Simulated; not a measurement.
Computed results, one entry a study.

### Gaps and forces of random alloy of the tetragonal HfO2 with Si on Hf sites line, x = 0.1562 (96 atoms) up the ladder of functionals

The cell holds 96 atoms: 27 Hf, 5 Si and 64 O. Cell: a = 10.043 Å, b = 10.043 Å, c = 10.346 Å, α = 90.0°, β = 90.0°, γ = 90.0°. It derives from HfO2 (tetragonal HfO2 with Si on Hf sites) and SiO2, repeated 2×2×2. tetragonal HfO2 with Si on Hf sites: 96 atoms, 5 of 32 Hf sites given to Si at random, cell and internal coordinates interpolated linearly between the end members (Vegard's rule); not relaxed, displaced by a Gaussian of 0.02 A. Lattice constants are starting values near those of PBE.

```
method                                           : Kohn-Sham DFT, PBE, PAW (set soft_2), plane waves (and 4 further levels or steps)
program                                          : unnamed code
settings of one run                              : cutoff 420 eV, 1×1×1 k-mesh, fixed occupations, threads 4, repeats 1×1×1, PAW set soft 2
cost                                             : 6 runs, 14 min in all on 4 threads of AMD EPYC 7B13 (Zen 3), shared host (the runs of this entry)
notes                                            : One k-point samples the zone, so gaps and level spacings can miss the band edges. The geometry was built by rule, was displaced at random and isn’t relaxed at this level: its force components are 0.87 eV/Å r.m.s. The host structure and its lattice constant were typed by rule, without a check against the phase diagram. Only the Γ point is sampled, in a cell whose shortest periodic width is 10 Å. Spin–orbit coupling is left out, which matters for the levels of the heavy elements.
free energy per atom                             : -4834.4314 eV/atom
density                                          : 9.521 g/cm³
pressure                                         : 2.373 GPa
r.m.s. force component                           : 0.872 eV/Å
spacing of highest filled and lowest empty level : 2.207 eV
wall time of the 6 DFT runs                      : 14 min
```

In order of size, the gap is 2.12 eV (LDA), 2.18 eV (PBEsol), 2.21 eV (PBE), 2.72 eV (r2SCAN) and 3.61 eV (HSE06). Among the changes of functional, dispersion, potentials or spin set against this reference, functional HSE06 moves the forces most, by 105 meV/Å r.m.s. (12 %).

[Logs are printed without paths, hosts, clocks, repeated set-up lines and the standing remarks that a program may print on its own settings, such as how far it seeks lower states.]

[Hosts, paths, dates, database ids (printed as entryN), source tags and the programs' standing remarks are cut or masked in the printed files.]
